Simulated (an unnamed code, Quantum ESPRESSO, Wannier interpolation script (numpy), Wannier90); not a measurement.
# Berry curvature and Hall response of 2H YF2 monolayer, part 2 of 2

Wanted: a Wannier model of 2H YF2 monolayer with spin–orbit coupling, checked against the run, and its Hall response.

unnamed code; PBE, plane waves, spinors with spin–orbit coupling; Wannier interpolation.

So far. Step 4 (Self-consistent run): The run ends ferromagnetic, in the typed pattern. Step 5 (Topological invariants): All planes carry Chern number 0, so the filled bands give no quantised Hall current.

## (6) The Wannier set

Level of this step: PBE plane-wave DFT on spinors with spin-orbit coupling, norm-conserving fully relativistic potentials; Wannier functions (unnamed code).

Hall sums need up to millions of k-points, far too many to solve directly. Wannier functions carry the Hamiltonian from a coarse mesh to any point. States in the frozen window are kept exactly on the mesh, and the wide outer window gives the s and p orbitals states to project on.

Trial orbitals: Y 5s, Y 4d, F 2s and F 2p (28 spinor functions). The windows are counted from 0.37 eV, midway between the highest filled and the lowest empty state of the run before: outer to 12.5 eV above it, frozen to 3.1 eV.

input.yaml reads:

```yaml
crystal:
  lattice:
    - [3.408591411, 0.0, 0.0]
    - [-1.7042957055, 2.9519267531, 0.0]
    - [0.0, 0.0, 16.2]
  atoms:
    - { symbol: "Y", position: [0.0, 0.0, 0.5], spin: 1.0, spin_axis: [0.0, 0.0, 1.0] }
    - { symbol: F, position: [0.3333333333, 0.6666666667, 0.5803073375] }
    - { symbol: F, position: [0.3333333333, 0.6666666667, 0.4196926625] }
kpoints:
  mp_grid: { grid: [7, 7, 1] }
scf:
  occupations: { method: fermi_dirac, width: 0.05 }
  n_extra_bands: 13
  max_iter: 120
  lower_state_search: "off"
hamiltonian:
  xc: pbe
  pseudopotentials: { kind: nc_fr }
magnetization:
  noncollinear: true
  spin_orbit: true
basis:
  ecutwfc: 910.0
checkpoint:
  read: ck
  post_process_only: true
output:
  wannier:
    kmesh: [5, 5, 1]
    projections:
      - { species: "Y", l: s, shell: 5 }
      - { species: "Y", l: d, shell: 4 }
      - { species: F, l: s, shell: 2 }
      - { species: F, l: p, shell: 2 }
    seedname: w
    disentanglement: { window: [-23.52, 12.9], frozen_window: [-23.52, 3.46] }
```

Run with:

```
dft run input.yaml --threads 4 --pin off --max-ram 10240MiB --backend cpu --events-out ev --progress --plain --runs-dir out
```

Numbers of over 12 decimals in the logs are rounded to 6 here.

The log of the run:

```text
[...]
Crystal: 3 atoms, lattice volume = 163.003 Å³
Basis set: ecut = 910 eV, 10225 PW (Γ)
Bands: 38, of which v1, the nominal top of the filled ones, is band 25 counted from 1 (24 counted from 0)
Symmetry: 6 space group operations + 6 with time reversal
[...]
k-points: 12 of 49 (time reversal used)
Projection manifold: j_resolved (fully-relativistic pseudo-atomic orbitals)
[...]
SCF 1: post-processed at a frozen density
[...]
WARN: eigensolver did not converge (k=5): 2 band(s) unlocked after 2 eigensolves, warm-restarted (20 sweeps on the last) at ethr=1.46e-12 eV (storage-precision floor; scheduled 1.00e-12 eV) (lowest unlocked band 36, counted from 0; max residual 1.85e-5 eV among the unlocked bands, 1.85e-5 eV over every band; other slots of this pass that fall short are told together in one closing line; warning suppressed until the next SCF loop or pass starts)
WARN: eigensolver did not converge in 2 slots of this pass, the one above among them; of largest residual over every band (k=8): 2 band(s) unlocked (lowest unlocked band 36, counted from 0; max residual 9.66e-5 eV among the unlocked bands, 9.66e-5 eV over every band); of lowest unlocked band (k=5): band 36
the Wannier pass solved 9 of the 25 points of its mesh, and has the states at the others by symmetry: states obtained by the crystal's operations at points that were solved too leave a residual of 1.96e-13 eV (read by the count's bands and the next), within 1.11e-5 eV
[...]
post-processed at a frozen density (a non-self-consistent diagonalisation pass)
Frozen density: held to its close (this run's Kohn–Sham map moves it by 0.997 times the closing residual that it is held to, a close tighter than 2.5e-8 e/Å³ being held as that figure; up to 4 times is held)
Magnetization: |M| = 0.9999 μB,  M = (-0.0000, -0.0000, +0.9999) μB
Absolute magnetization: 1.0014 μB (∫|m|)
  site 0: m = (-0.0000, -0.0000, +0.2619) μB, |m| = 0.2619 μB  (R = 0.97 Å)
  site 1: m = (-0.0000, +0.0000, +0.0373) μB, |m| = 0.0373 μB  (R = 0.97 Å)
  site 2: m = (-0.0000, -0.0000, +0.0373) μB, |m| = 0.0373 μB  (R = 0.97 Å)
Free energy (F): -2457.000044 eV
[...]
Internal energy: -2457.000043 eV  (E = F + TS)
E sigma→0 (E₀):  -2457.000044 eV
Entropy (-TS):   -0.000001 eV (-0.000 meV/atom)
Fermi energy:    0.412537 eV
[...]
--- Band table (eV; the first three rows and the last of 12) ---
  k-point 0: bands = [... 21 lower, -6.6004, -6.0103, -5.9594, -0.5959, 0.9262, 1.6858, 1.9996, 2.3662, ... 9 higher]
  k-point 1: bands = [... 21 lower, -6.6755, -5.9765, -5.9233, -0.3624, 1.2824, 1.7946, 2.0169, 2.6488, ... 9 higher]
  k-point 2: bands = [... 21 lower, -6.6317, -5.9714, -5.9160, -0.3214, 1.2150, 2.5076, 2.6116, 2.8426, ... 9 higher]
  k-point 11: bands = [... 21 lower, -6.5283, -6.0388, -5.9846, -0.1994, 1.4266, 2.6921, 3.1189, 3.2573, ... 9 higher]
```

The job ended after 99 s (4 threads of Arm Neoverse V2, shared host; peak memory 1.9 GiB).

The run warns that some states missed the solver's threshold; the test on the path below shows whether that reached the model.

The run wrote the overlaps, projections and energies for the next step.

## (7) Interpolation on dense meshes

Now the model is summed over the zone. Several meshes show the convergence; the finer ones use the symmetry of the state to skip equivalent points.

A script picks the subspace from the projections, lowers the spread by a short descent, and takes spin and orbital operators from the orthonormalised projections. Pairs of states closer than 0.02 eV are damped in the spin and orbital sums (the key broadening serves the optics alone). Meshes are rounded to multiples of the Wannier mesh, and the results are averaged over the point group, which imposes its zeros and equalities. The tops of the windows are set anew from the energies on the Wannier mesh. The cell holds 16.2 Å along the normal, vacuum included. Logs give S/cm of that cell; tables and results give the sheet's conductance, and components with a current or field along the normal have no meaning. The axis is that of the majority spin, which the programs print as a positive magnetization.

berry.in reads:

```
seed = w
model = projections
fermi_energy = 0.37352
temperature = 300
threads = 4
moments = -0.000 -0.000 0.356  -0.000 -0.000 0.092  -0.000 0.000 0.092
meshes = 55 55 1  120 120 1  175 175 1
reduce_mesh = true
outer_window = -23.52 12.78
frozen_window = -23.52 3.71
subspace_iterations = 15
spread_steps = 150
start = atomic
broadening = 0.1
plane = -0.5 -0.5 -0.0  1 0 0  0 1 0
plane_points = 61
tight_binding_limit = true
bands_file = bands.tsv
path = 0 0 0  0.5 -0 0  0.33333333 0.33333333 0  0 0 0
check_window = 2.05
```

Run with:

```
python berry.py berry.in
```

The log of the run:

```text
Wannier interpolation of Berry-phase quantities

 bands 67, functions 28, k-points 25 (5 5 1), neighbours 8
 states in the outer window: 43 to 58; frozen: 22 to 27
 subspace: Omega_I = 35.3343 A^2 after 15 iterations; least singular value of the projections 5.28e-13; spread descent 93 steps; share on the trial orbitals 0.9821
 total spread 58.2708 A^2
   n      centre (A)                     spread (A^2)
   1    0.0007    0.0324    8.1451     4.4666
   2    0.0004    0.0140    8.1231     4.6656
   3    0.0010   -0.0007    8.0819     2.1312
   4   -0.0002   -0.0033    8.0972     2.1696
   5   -0.0043    0.0917    8.1591     2.6972
   6   -0.0070    0.0608    8.1257     3.5872
[...]
sums are averaged over 12 operations of the point group (6 with time reversal)

 bands on the path within 2.05 eV of the Fermi level: miss against the run's own, r.m.s. 318.6 meV, largest 1697 meV (271 levels)
 model ready after 2 s

 anomalous Hall conductivity at the Fermi level (S/cm)
   mesh            T = 0: yz          zx          xy    |  T: yz          zx          xy       seconds   points summed
   55   55    1          0.0         0.0       134.8  |         0.0         0.0       132.7       1.1      3025
  120  120    1          0.0         0.0        64.7  |         0.0         0.0        65.3       1.0      2725
  175  175    1          0.0         0.0        66.3  |         0.0         0.0        66.6       1.8      5550
 mesh 55 55 1: spin Hall z:xy x:yz y:zx      -0.1      18.3      18.4; orbital     155.9      49.8      25.7; Nernst   0.000   0.000   0.020
 mesh 120 120 1: spin Hall z:xy x:yz y:zx       1.9      18.4      20.0; orbital     159.1      48.6      25.1; Nernst   0.000   0.000  -0.037
 mesh 175 175 1: spin Hall z:xy x:yz y:zx       2.9      18.5      19.8; orbital     160.3      48.5      25.1; Nernst   0.000   0.000  -0.049
 without the off-diagonal position elements, mesh 120 120 1, at T:         0.0         0.0        51.2
 largest part removed by the averaging on the shifted mesh 55 55 1 (noise of model and mesh): ahc 3, shc 37, ohc 32

 at the Fermi level, T = 300 K: states below 17.154, density of states 0.123 /eV a cell
 anomalous Nernst conductivity yz zx xy (A/(m K)):     0.000     0.000    -0.049
 plasma energies xx yy zz (eV):    4.573    4.573    0.000
 spin moment of the model (muB):    0.000    0.000    0.878
 orbital moment about the atoms (muB):   0.0000   0.0000  -0.0838
 spin Hall conductivity ((hbar/e) S/cm); rows current, columns field
   x         0.0        0.0        0.0
             0.0        0.0       18.5
             0.0      -19.8        0.0
   y         0.0        0.0      -18.5
             0.0        0.0        0.0
            19.8        0.0        0.0
   z         0.0        2.9        0.0
            -2.9        0.0        0.0
             0.0        0.0        0.0
 orbital (atom-centred) Hall conductivity ((hbar/e) S/cm); rows current, columns field
   x         0.0        0.0        0.0
             0.0        0.0       48.5
             0.0      -25.1        0.0
   y         0.0        0.0      -48.5
             0.0        0.0        0.0
            25.1        0.0        0.0
   z         0.0      160.3        0.0
          -160.3        0.0        0.0
             0.0        0.0        0.0
[...]
curvature map on 61 x 61 points: largest |Omega| x y z (A^2)        6.0        7.4       72.1

 done after 8 s
```

The job ended after 8.5 s (4 threads; peak memory 0.13 GiB; 21 s of CPU time).

The model misses the run's bands near the Fermi energy by more than 50 meV r.m.s. or 400 meV, so its sums are not taken as properties.

This step gave:

```
least singular value of the projections            : 5.28e-13
miss along the path near the Fermi energy, r.m.s.  : 0.3186 eV
miss along the path near the Fermi energy, largest : 1.697 eV
```

## (8) What came out

| Item | Value |
| --- | --- |
| Hall conductivities | none obtained |

No Hall value is taken from this chain: the model missed its limits, as told above.

[Logs and program files are shortened in this print: banners, set-up blocks, solver, clock and traceback lines can be left out without a mark of their own.]

[Logs are printed without paths, hosts, clocks, repeated set-up lines and the standing remarks that a program may print on its own settings, such as how far it seeks lower states.]

[Hosts, paths, dates, database ids (printed as entryN), source tags and the programs' standing remarks are cut or masked in the printed files.]

[Where a cell is said to come from a database of computed structures, the database is the Materials Project.]

[Lattice constants of own cells that a recipe calls measured were typed without a cited source.]

[This study's Quantum ESPRESSO runs used version 7.5.]
